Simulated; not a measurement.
# Simulated STM of V monolayer on Au(100), started ferromagnetic, part 3 of 4

Aim: Tersoff-Hamann images and vacuum spectra of V monolayer on Au(100), started ferromagnetic.

Plane-wave DFT, PBE, built-in PAW (the session's first sound run).

So far, work function, upper face (eV): step 2 (relaxing the slab) 4.15.

In doubt: warnings of the run leave room for a lower electronic state (steps 3, 4), so energies may not be the lowest and differences between runs may mislead.

## 3. Images and spectra (continued)

Level of this step: plane-wave DFT, PBE, built-in PAW; Tersoff-Hamann images.

Band density in the ca plane at fractional y = 0.000, with atoms of Au and V within 0.2 Å of it.

Ten steps, logarithmic in the rise over the least value, from '0' (0.00 Å⁻³) to '9' (0.32 Å⁻³), each cell a mean:
```
12321000000123321000135898753210000000000000
11210000000122211110113465432100000000000000
11110001100011111111111233322100000000000000
01000111111000001123310112221100000000000000
00000123321000001234420011111000000000000000
00000123321000001234430011111000000000000000
00000122221000001223320012211000000000000000
11100011110001111122211122221100000000000000
11110000000011111111112344332100000000000000
12210000000122321000124677643110000000000000
13321000000134421000136899853210000000000000
```
Columns run along c (16.0 Å, from fractional 0.31 to 0.95 of the cell), rows up along a (4.1 Å). Atoms in or near the plane, at fractional coordinates: Au at (0.34, 0.00), Au at (0.42, 0.50), Au at (0.50, 0.00), Au at (0.59, 0.50), V at (0.66, 0.00).

Band density in the ca plane at fractional y = 0.000, with atoms of Au and V within 0.2 Å of it.

Values in units of 1e-1 Å⁻³, 6 rows by 16 columns, each cell a mean:
```
0.3 0.1 0.0 0.0 0.3 0.3 0.1 0.2 2.7 3.0 0.3 0.0 0.0 0.0 0.0 0.0
0.1 0.1 0.1 0.1 0.1 0.1 0.1 0.2 0.3 0.3 0.1 0.0 0.0 0.0 0.0 0.0
0.1 0.1 0.4 0.3 0.1 0.1 0.4 0.8 0.1 0.1 0.1 0.0 0.0 0.0 0.0 0.0
0.1 0.1 0.3 0.2 0.1 0.1 0.3 0.5 0.1 0.2 0.1 0.0 0.0 0.0 0.0 0.0
0.1 0.1 0.1 0.1 0.1 0.1 0.1 0.1 0.5 0.6 0.1 0.0 0.0 0.0 0.0 0.0
0.3 0.2 0.0 0.0 0.3 0.4 0.1 0.2 4.4 4.9 0.4 0.0 0.0 0.0 0.0 0.0
```
Columns run along c (16.0 Å, from fractional 0.31 to 0.95 of the cell), rows up along a (4.1 Å). Atoms in or near the plane, at fractional coordinates: Au at (0.34, 0.00), Au at (0.42, 0.50), Au at (0.50, 0.00), Au at (0.59, 0.50), V at (0.66, 0.00).

By hand: a state at energy E under a flat barrier decays with κ = 0.512 √(barrier in eV) Å⁻¹. For the window at +0.2 V the mean barrier is 4.15 − (+0.10) = 4.05 eV, so κ = 1.03 Å⁻¹ for states at the zone centre; the fit gives 1.13 Å⁻¹. It is larger, as for states with momentum along the surface, which decay faster.

Over the biases and setpoints the corrugation runs from 0.0041 to 0.23 Å.

## 4. Another functional: hamiltonian.xc = "rpbe"

This step: plane-wave DFT, RPBE, built-in PAW; Tersoff-Hamann images, but for the change named below.

The geometry is kept and the functional is RPBE; other changes against the main runs: but for the change named below files.

Contents of input.yaml:

```yaml
crystal:
  lattice:
    - [4.08, 0.0, 0.0]
    - [0.0, 4.08, 0.0]
    - [0.0, 0.0, 25.16]
  atoms:
    - { symbol: Au, position: [0.0, 0.0, 0.3378378378] }
    - { symbol: Au, position: [0.5, 0.5, 0.3378378378] }
    - { symbol: Au, position: [0.0, 0.5, 0.4189189189] }
    - { symbol: Au, position: [0.5, 0.0, 0.4189189189] }
    - { symbol: Au, position: [0.0, 0.0, 0.5043115637] }
    - { symbol: Au, position: [0.5, 0.5, 0.5043115637] }
    - { symbol: Au, position: [0.0, 0.5, 0.5916992247] }
    - { symbol: Au, position: [0.5, 0.0, 0.5916992247] }
    - { symbol: V, position: [0.0, 0.0, 0.66427521], spin: 3.0 }
    - { symbol: V, position: [0.5, 0.5, 0.66427521], spin: 3.0 }
magnetization:
  spin_polarized: true
kpoints:
  mp_grid: { grid: [14, 14, 1] }
hamiltonian:
  xc: rpbe
scf:
  occupations: { method: fermi_dirac, width: 0.05 }
  convergence: { dr2_threshold: 1.0e-09 }
  n_extra_bands: 22
efield:
  axis: 3
  dipole_correction: true
  ramp_position: 0.97
  ramp_width: 0.06
output:
  band_densities: [{ e_range: [-0.7, 0] }, { e_range: [0, 0.7] }]
  write_potential: true
  write_density: true
  volumetric_format: npy
```

The run is started by

```bash
dft run input.yaml --threads 4 --pin off --max-ram 12288MiB --backend cpu --events-out ev --progress --plain --runs-dir out
```

Numbers of over 12 decimals in the logs are rounded to 6 here.

The program printed:

```text
[...]
Crystal: 10 atoms, lattice volume = 418.823 Å³
Basis set: ecut = 420 eV, 8173 PW (Γ)
Bands: 111, of which v1, the nominal top of the filled ones, is band 89 counted from 1 (88 counted from 0)
Symmetry: 16 space group operations
k-points: 36 of 196
[...]
Starting moments: Σ|m| = 6 μB on 2 of 10 sites
[...]
SCF iter   1: F=—  HF=-111141.096271 eV  |F-HF|=—  |Δ(HF+E_count)|=         —  Δρ=4.39e-2 (↑3.48e-2 ↓4.39e-2)  dr2=5.17e1  dr2_m=3.46e0  M=2.824 μB ∫|m|=3.035 μB  β_m=0.57  ethr=3.10e-3  p=-0.000 e·Å  D=-1.72e-6 V/Å  ΔV_dip=0.00 eV  dr2_dipole=1.39e1  V_vac-E_F(+/−)=4.69/4.69 eV  ⟨swp⟩=6.8  Hψ=31405  notcnv=0  defer=162
[...]
SCF iter  19: F=-111137.791235 eV  HF=-111137.791235 eV  |F-HF|=1.16e-10  |Δ(HF+E_count)|=  1.02e-10  Δρ=9.73e-8 (↑9.73e-8 ↓8.38e-8)  dr2=1.11e-10  dr2_m=9.83e-12  M=6.052 μB ∫|m|=6.164 μB  ethr=1.00e-12  p=0.084 e·Å  D=3.65e-2 V/Å  ΔV_dip=-0.92 eV  dr2_dipole=2.89e-13  V_vac-E_F(+/−)=3.96/4.88 eV  ⟨swp⟩=12.5  Hψ=32652  notcnv=0
SCF 1 converged in 19 iterations: F = -111137.791235 eV  dr2 = 1.11e-10
[...]
SCF converged after 19 iterations
Magnetization: 6.0517 μB (92.0259 up, 85.9741 down)
Absolute magnetization: 6.1686 μB (∫|ρ↑−ρ↓|, with the PAW one-centre terms)
[...]
Per-site moments (μB) at R_I (Å): [(0.00385662, 1.190061), (0.00385662, 1.190061), (0.00341183, 1.190061), (0.00341183, 1.190061), (0.000870732, 1.190061), (0.000870732, 1.190061), (0.051590, 1.129370), (0.051590, 1.129370), (2.329849, 1.129370), (2.329849, 1.129370)]
Free energy (F): -111137.791235 eV
[...]
Internal energy: -111137.735308 eV  (E = F + TS)
E sigma→0 (E₀):  -111137.763272 eV
Entropy (-TS):   -0.055927 eV (-5.593 meV/atom)
Fermi energy:    5.268457 eV
Dipole field:    D = 0.036472 V/Å  (p = 0.084416 e·Å, saw-weighted, corrected)
Work function:   Φ+ = 3.9638 eV   Φ− = 4.8815 eV
[...]
--- Band table (eV; the first three rows and the last of 72) ---
  k-point 0 ↑: bands = [... 85 lower, 4.1552, 4.1597, 4.4022, 4.4022, 4.8574, 5.3344, 5.6074, 5.6074, ... 18 higher]
  k-point 1 ↑: bands = [... 85 lower, 4.0587, 4.1683, 4.3488, 4.4656, 4.8283, 5.3161, 5.5975, 5.6572, ... 18 higher]
  k-point 2 ↑: bands = [... 85 lower, 3.8410, 4.1893, 4.1937, 4.5733, 4.7663, 5.2614, 5.5688, 5.8819, ... 18 higher]
  k-point 35 ↓: bands = [... 85 lower, 4.8550, 5.2092, 5.2092, 5.4981, 5.4981, 5.9159, 5.9159, 6.1427, ... 18 higher]
--- Band densities, each state counted as filled ---
  window                                       electrons  max residual (eV)  cut levels
  e_range: [-0.7, 0]                 2.994898 + 1.255102             1.7e-6           0
  e_range: [0, 0.7]                  3.209184 + 2.408163             2.7e-4           0
```

Run time: 1.8 min. Hardware: 4 threads of Intel Xeon 6975P-C (Granite Rapids), shared host; peak memory 3.6 GiB; 7.2 min of CPU time.

Numbers from this step:

- energy at zero smearing: -111137.7633 eV
- total moment: 6.052 μB
- work function, upper face: 3.964 eV
- work function, lower face: 4.881 eV
- dipole along the normal: 0.08442 e·Å
- decay constant at -0.7 V: 1.156 Å⁻¹
- decay constant at +0.7 V: 0.9946 Å⁻¹
- step between the vacuum levels: -0.9176 eV

Tip height over the top atom over a1 and a2. Constant current at the density 3.562e-04 e/Å^3, sample bias -0.7 V.

Values in Å, 12 rows by 16 columns, each cell a mean:
```
3.12 3.11 3.08 3.03 2.98 2.93 2.88 2.85 2.84 2.86 2.90 2.95 3.01 3.06 3.09 3.11
3.08 3.07 3.05 3.02 2.98 2.95 2.92 2.90 2.90 2.91 2.93 2.96 3.00 3.03 3.06 3.08
3.02 3.01 3.00 2.99 2.98 2.98 2.98 2.98 2.98 2.98 2.98 2.98 2.99 3.00 3.01 3.02
2.94 2.95 2.96 2.97 2.99 3.01 3.03 3.04 3.05 3.04 3.02 3.00 2.98 2.96 2.95 2.95
2.87 2.89 2.92 2.96 3.00 3.04 3.08 3.10 3.10 3.09 3.06 3.03 2.98 2.94 2.90 2.88
2.83 2.85 2.90 2.95 3.01 3.06 3.10 3.12 3.12 3.11 3.08 3.04 2.98 2.93 2.88 2.84
2.84 2.86 2.90 2.95 3.01 3.06 3.09 3.11 3.12 3.11 3.08 3.03 2.98 2.93 2.88 2.85
2.90 2.91 2.93 2.96 3.00 3.03 3.06 3.08 3.08 3.07 3.05 3.02 2.98 2.95 2.92 2.90
2.98 2.98 2.98 2.98 2.99 3.00 3.01 3.02 3.02 3.01 3.00 2.99 2.98 2.98 2.98 2.98
3.05 3.04 3.02 3.00 2.98 2.96 2.95 2.95 2.94 2.95 2.96 2.97 2.99 3.01 3.03 3.04
3.10 3.09 3.06 3.03 2.98 2.94 2.90 2.88 2.87 2.89 2.92 2.96 3.00 3.04 3.08 3.10
3.12 3.11 3.08 3.04 2.98 2.93 2.88 2.84 2.83 2.85 2.90 2.95 3.01 3.06 3.10 3.12
```
Columns: a1 from 0 to 0.967; rows upwards: a2 from 0 to 0.967.

Tip height over the top atom over a1 and a2. Constant current at the density 4.086e-04 e/Å^3, sample bias -0.7 V, tip polarisation 0.4 along the up spin.

Values in Å, 12 rows by 16 columns, each cell a mean:
```
3.14 3.13 3.10 3.04 2.98 2.91 2.84 2.79 2.78 2.81 2.87 2.94 3.01 3.07 3.11 3.14
3.10 3.09 3.06 3.02 2.98 2.93 2.89 2.86 2.86 2.87 2.91 2.95 3.00 3.04 3.08 3.10
3.02 3.02 3.01 2.99 2.98 2.97 2.97 2.97 2.97 2.97 2.97 2.97 2.98 3.00 3.01 3.02
2.93 2.93 2.94 2.96 2.99 3.02 3.04 3.05 3.06 3.05 3.03 3.00 2.98 2.95 2.94 2.93
2.82 2.84 2.89 2.95 3.00 3.06 3.10 3.12 3.12 3.11 3.08 3.03 2.98 2.92 2.86 2.83
2.76 2.79 2.86 2.94 3.01 3.07 3.12 3.15 3.15 3.14 3.10 3.05 2.98 2.90 2.83 2.77
2.78 2.81 2.87 2.94 3.01 3.07 3.11 3.14 3.14 3.13 3.10 3.04 2.98 2.91 2.84 2.79
2.86 2.87 2.91 2.95 3.00 3.04 3.08 3.10 3.10 3.09 3.06 3.02 2.98 2.93 2.89 2.86
2.97 2.97 2.97 2.97 2.98 3.00 3.01 3.02 3.02 3.02 3.01 2.99 2.98 2.97 2.97 2.97
3.06 3.05 3.03 3.00 2.98 2.95 2.94 2.93 2.93 2.93 2.94 2.96 2.99 3.02 3.04 3.05
3.12 3.11 3.08 3.03 2.98 2.92 2.86 2.83 2.82 2.84 2.89 2.95 3.00 3.06 3.10 3.12
3.15 3.14 3.10 3.05 2.98 2.90 2.83 2.77 2.76 2.79 2.86 2.94 3.01 3.07 3.12 3.15
```
Columns: a1 from 0 to 0.967; rows upwards: a2 from 0 to 0.967.

Tip height over the top atom over a1 and a2. Constant current at the density 8.859e-04 e/Å^3, sample bias +0.7 V.

Values in Å, 12 rows by 16 columns, each cell a mean:
```
2.982 2.986 2.992 2.998 3.002 3.005 3.006 3.006 3.006 3.006 3.006 3.004 3.001 2.995 2.989 2.983
2.991 2.993 2.997 3.001 3.003 3.005 3.005 3.006 3.005 3.006 3.005 3.004 3.002 2.999 2.995 2.992
2.999 3.000 3.002 3.004 3.004 3.004 3.003 3.003 3.002 3.003 3.004 3.004 3.004 3.003 3.001 3.000
3.004 3.004 3.004 3.005 3.004 3.002 2.999 2.997 2.996 2.998 3.000 3.003 3.004 3.005 3.004 3.004
3.006 3.006 3.005 3.004 3.001 2.997 2.993 2.988 2.987 2.990 2.995 2.999 3.003 3.005 3.006 3.006
3.006 3.006 3.005 3.004 3.000 2.995 2.988 2.981 2.980 2.984 2.991 2.997 3.002 3.005 3.006 3.006
3.006 3.006 3.006 3.004 3.001 2.995 2.989 2.983 2.982 2.986 2.992 2.998 3.002 3.005 3.006 3.006
3.005 3.006 3.005 3.004 3.002 2.999 2.995 2.992 2.991 2.993 2.997 3.001 3.003 3.005 3.005 3.006
3.002 3.003 3.004 3.004 3.004 3.003 3.001 3.000 2.999 3.000 3.002 3.004 3.004 3.004 3.003 3.003
2.996 2.998 3.000 3.003 3.004 3.005 3.004 3.004 3.004 3.004 3.004 3.005 3.004 3.002 2.999 2.997
2.987 2.990 2.995 2.999 3.003 3.005 3.006 3.006 3.006 3.006 3.005 3.004 3.001 2.997 2.993 2.988
2.980 2.984 2.991 2.997 3.002 3.005 3.006 3.006 3.006 3.006 3.005 3.004 3.000 2.995 2.988 2.981
```
Columns: a1 from 0 to 0.967; rows upwards: a2 from 0 to 0.967.

Tip height over the top atom over a1 and a2. Constant current at the density 6.743e-04 e/Å^3, sample bias +0.7 V, tip polarisation 0.4 along the up spin.

Ten even steps from '_' (2.973 Å) to '@' (3.012 Å), each cell a mean:
```
@@@@@@@@@@@@%%##**++==::....______....::==++**##%%@@@@@@@@@@
@@@@@@@@@@@@%%##**++==--::..........::--==++**##%%@@@@@@@@@@
@@@@@@@@@@@@%%####**++==----::::::----==++**####%%@@@@@@@@@@
@@@@@@@@@@%%%%####****++++==========++++****####%%%%@@@@@@@@
%%%%%%%%%%%%%%########******************########%%%%%%%%%%%%
********##############################################******
====++++++****####%%%%%%%%@@@@@@@@@@%%%%%%%%####****++++++==
------====++**####%%@@@@@@@@@@@@@@@@@@@@@@%%####**++====----
....::::--==++**##%%@@@@@@@@@@@@@@@@@@@@@@%%##**++==--::::..
____..::--==++**##%%@@@@@@@@@@@@@@@@@@@@@@%%##**++==--::..__
______..::==++**##%%@@@@@@@@@@@@@@@@@@@@@@%%##**++==::..____
____....::==++**##%%@@@@@@@@@@@@@@@@@@@@@@%%##**++==::....__
......::--==++**##%%@@@@@@@@@@@@@@@@@@@@@@%%##**++==--::....
::::----==++**####%%@@@@@@@@@@@@@@@@@@@@@@%%####**++==----::
======++++****####%%%%@@@@@@@@@@@@@@@@@@%%%%####****++++====
**********########%%%%%%%%%%%%%%%%%%%%%%%%%%########********
########################**************######################
@@@@@@%%%%%%%%####****++++++======++++++****####%%%%%%%%@@@@
@@@@@@@@@@@@%%####**++====----------====++**####%%@@@@@@@@@@
@@@@@@@@@@@@%%##**++==--::::......::::--==++**##%%@@@@@@@@@@
@@@@@@@@@@@@%%##**++==--::..______..::--==++**##%%@@@@@@@@@@
@@@@@@@@@@@@%%##**++==::..__________..::==++**##%%@@@@@@@@@@
```
Columns: a1 from 0 to 0.967; rows upwards: a2 from 0 to 0.967.

Site moment by atom:

| atom | site moment (μB) |
| --- | --- |
| Au1 | 0.00 |
| Au2 | 0.00 |
| Au3 | 0.00 |
| Au4 | 0.00 |
| Au5 | 0.00 |
| Au6 | 0.00 |
| Au7 | 0.05 |
| Au8 | 0.05 |
| V9 | 2.33 |
| V10 | 2.33 |

The work function comes to 3.96 eV, -0.19 eV from the first level.

## 5. The same run with other settings

This step: plane-wave DFT, PBE, built-in PAW; Tersoff-Hamann images.

A run with a changed input: it repeats the earlier run that gave the images with kpoints.mp_grid.grid from [14, 14, 1] to [4, 4, 1]; its output block differs too.

Edit input.yaml of step 4 so:

```diff
@@ -19,5 +19,5 @@
 kpoints:
-  mp_grid: { grid: [14, 14, 1] }
+  mp_grid: { grid: [4, 4, 1] }
 hamiltonian:
-  xc: rpbe
+  xc: pbe
 scf:
```

The program printed:

```text
[...]
Crystal: 10 atoms, lattice volume = 418.823 Å³
Basis set: ecut = 420 eV, 8173 PW (Γ)
Bands: 111, of which v1, the nominal top of the filled ones, is band 89 counted from 1 (88 counted from 0)
Symmetry: 16 space group operations
k-points: 6 of 16
[...]
Starting moments: Σ|m| = 6 μB on 2 of 10 sites
[...]
SCF iter   1: F=—  HF=-111019.412224 eV  |F-HF|=—  |Δ(HF+E_count)|=         —  Δρ=4.80e-2 (↑3.93e-2 ↓4.80e-2)  dr2=5.12e1  dr2_m=4.51e0  M=2.506 μB ∫|m|=2.681 μB  β_m=0.51  ethr=3.10e-3  p=-0.000 e·Å  D=-1.72e-6 V/Å  ΔV_dip=0.00 eV  dr2_dipole=1.20e1  V_vac-E_F(+/−)=4.80/4.80 eV  ⟨swp⟩=6.8  Hψ=5215  notcnv=0  defer=39
[...]
SCF iter  22: F=-111014.968061 eV  HF=-111014.968061 eV  |F-HF|=2.04e-10  |Δ(HF+E_count)|=   4.58e-9  Δρ=1.65e-7 (↑1.41e-7 ↓1.65e-7)  dr2=2.44e-10  dr2_m=5.57e-11  M=-0.000 μB ∫|m|=0.000 μB  ethr=1.00e-12  p=0.048 e·Å  D=2.07e-2 V/Å  ΔV_dip=-0.52 eV  dr2_dipole=1.59e-11  V_vac-E_F(+/−)=4.65/5.17 eV  ⟨swp⟩=11.8  Hψ=6322  notcnv=0
SCF 1 converged in 22 iterations: F = -111014.968061 eV  dr2 = 2.44e-10
[...]
Symmetry: 8 space group operations
[...]
SCF iter  11: F=-111015.413536 eV  HF=-111015.413536 eV  |F-HF|=2.91e-10  |Δ(HF+E_count)|=  1.75e-10  Δρ=5.70e-8 (↑5.14e-8 ↓5.70e-8)  dr2=2.43e-10  dr2_m=5.29e-12  M=0.000 μB ∫|m|=4.774 μB  ethr=1.00e-12  p=0.060 e·Å  D=2.61e-2 V/Å  ΔV_dip=-0.66 eV  dr2_dipole=1.15e-10  V_vac-E_F(+/−)=4.47/5.13 eV  ⟨swp⟩=1.0  Hψ=2712  notcnv=0
SCF 2 converged in 11 iterations: F = -111015.413536 eV  dr2 = 2.43e-10
[...]
SCF iter   2: F=-111015.413536 eV  HF=-111015.413536 eV  |F-HF|=7.28e-11  |Δ(HF+E_count)|=  5.82e-11  Δρ=4.07e-8 (↑3.69e-8 ↓4.07e-8)  dr2=1.44e-10  dr2_m=2.08e-12  M=0.000 μB ∫|m|=4.774 μB  ethr=1.00e-12  p=0.060 e·Å  D=2.61e-2 V/Å  ΔV_dip=-0.66 eV  dr2_dipole=6.89e-11  V_vac-E_F(+/−)=4.47/5.13 eV  ⟨swp⟩=7.1  Hψ=2754  notcnv=0
SCF 3 converged in 2 iterations: F = -111015.413536 eV  dr2 = 1.44e-10
[...]
SCF iter   4: F=—  HF=-111015.414710 eV  |F-HF|=—  |Δ(HF+E_count)|=   8.02e-2  Δρ=6.30e-4 (↑6.30e-4 ↓4.39e-4)  dr2=4.27e-2  dr2_m=4.31e-4  M=0.005 μB ∫|m|=4.797 μB  ethr=5.62e-7  p=0.063 e·Å  D=2.72e-2 V/Å  ΔV_dip=-0.68 eV  dr2_dipole=2.13e-2  V_vac-E_F(+/−)=4.48/5.16 eV  ⟨swp⟩=1.0  Hψ=3650  notcnv=0
an SCF towards the filling of the open d shells in which the orbitals that avoid the neighbouring atoms hold both spins ahead of the others, with 8 of the crystal's symmetry operations given up, reached no lower state that the run goes on to. This is no proof of a minimum
WARN: the starting moments were not kept: 1 of 2 ended reversed and 1 kept their direction, counting a site from 0.1 of the cell's largest site moment. The largest reversed, site 8 (counted from 0, in the order of the report's site_moments_mub), started with +3.0 μB and closes at -2.1e0 μB in its sphere. The net magnetisation is 3.6e-8 μB in size, at most 0.1 of the 6 μB that the starting moments add up to as vectors [...]
[...]
SCF converged after 2 iterations
Magnetization: 0.0000 μB (89.0000 up, 89.0000 down)
Absolute magnetization: 4.7869 μB (∫|ρ↑−ρ↓|, with the PAW one-centre terms)
[...]
Per-site moments (μB) at R_I (Å): [(0.011313, 1.190061), (-0.011313, 1.190061), (1.115618337815615e-9, 1.190061), (1.1156180573636976e-9, 1.190061), (0.023953, 1.190061), (-0.023953, 1.190061), (8.834122298981829e-10, 1.129370), (8.834116187475945e-10, 1.129370), (-2.057769, 1.129370), (2.057769, 1.129370)]
Free energy (F): -111015.413536 eV
[...]
Internal energy: -111015.357884 eV  (E = F + TS)
E sigma→0 (E₀):  -111015.385710 eV
Entropy (-TS):   -0.055652 eV (-5.565 meV/atom)
Fermi energy:    4.952275 eV
Dipole field:    D = 0.026085 V/Å  (p = 0.060374 e·Å, saw-weighted, corrected)
Work function:   Φ+ = 4.4707 eV   Φ− = 5.1270 eV
[...]
--- Band table (eV; the first three rows and the last of 12) ---
  k-point 0 ↑: bands = [... 85 lower, 3.9990, 4.7754, 4.7775, 4.7775, 4.9063, 6.2195, 6.6919, 6.6919, ... 18 higher]
  k-point 1 ↑: bands = [... 85 lower, 4.1378, 4.2256, 4.7291, 4.9238, 5.1119, 5.3132, 6.0458, 6.7855, ... 18 higher]
  k-point 2 ↑: bands = [... 85 lower, 4.0575, 4.4073, 4.5527, 4.8020, 5.0856, 5.2270, 5.6355, 5.9530, ... 18 higher]
  k-point 5 ↓: bands = [... 85 lower, 4.5516, 4.5516, 4.6807, 4.9216, 4.9448, 5.1822, 5.1822, 5.2291, ... 18 higher]
--- Band densities, each state counted as filled ---
  window                                       electrons  max residual (eV)  cut levels
  e_range: [-0.7, 0]                 3.000000 + 3.000000             2.7e-6           0
  e_range: [0, 0.7]                  1.937500 + 1.937500             2.1e-6           0
```

The job ended after 1.9 min (4 threads; peak memory 2 GiB).

| quantity | this run | earlier run | difference |
| --- | --- | --- | --- |
| work function, upper face (eV) | 4.471 | 4.154 | 0.32 |
| work function, lower face (eV) | 5.127 | 5.057 | 0.070 |
| dipole along the normal (e·Å) | 0.06037 | 0.08306 | -0.023 |
| total moment (μB) | 3.70e-8 | 5.666 | -5.7 |
| decay constant at -0.7 V (Å⁻¹) | 1.089 | 1.187 | -0.099 |
| corrugation at -0.7 V, setpoint from 3 Å (Å) | 0.007579 | 0.2174 | -0.21 |
| corrugation at -0.7 V, setpoint from 3 Å, polarised tip (Å) | 0.09074 | 0.3193 | -0.23 |
| decay constant at +0.7 V (Å⁻¹) | 1.098 | 1.035 | 0.064 |
| corrugation at +0.7 V, setpoint from 3 Å (Å) | 0.03073 | 0.02906 | 0.0017 |

What moves beyond 0.01 in its unit (for the dipole 0.5 % and 5e-5 e·Å, for corrugations under 0.1 Å a tenth of their size): total moment (-5.67 μB), dipole along the normal (-0.0227 e·Å), work function, upper face (+0.316 eV), corrugation at -0.7 V, setpoint from 3 Å, polarised tip (-0.229 Å) and corrugation at -0.7 V, setpoint from 3 Å (-0.21 Å), among others.

The change shows in the results, which are not taken further.

[end of part 3 of 4]

[Logs are printed without paths, hosts, clocks, repeated set-up lines and the standing remarks that a program may print on its own settings, such as how far it seeks lower states.]

[Hosts, paths, dates, database ids (printed as entryN), source tags and the programs' standing remarks are cut or masked in the printed files.]
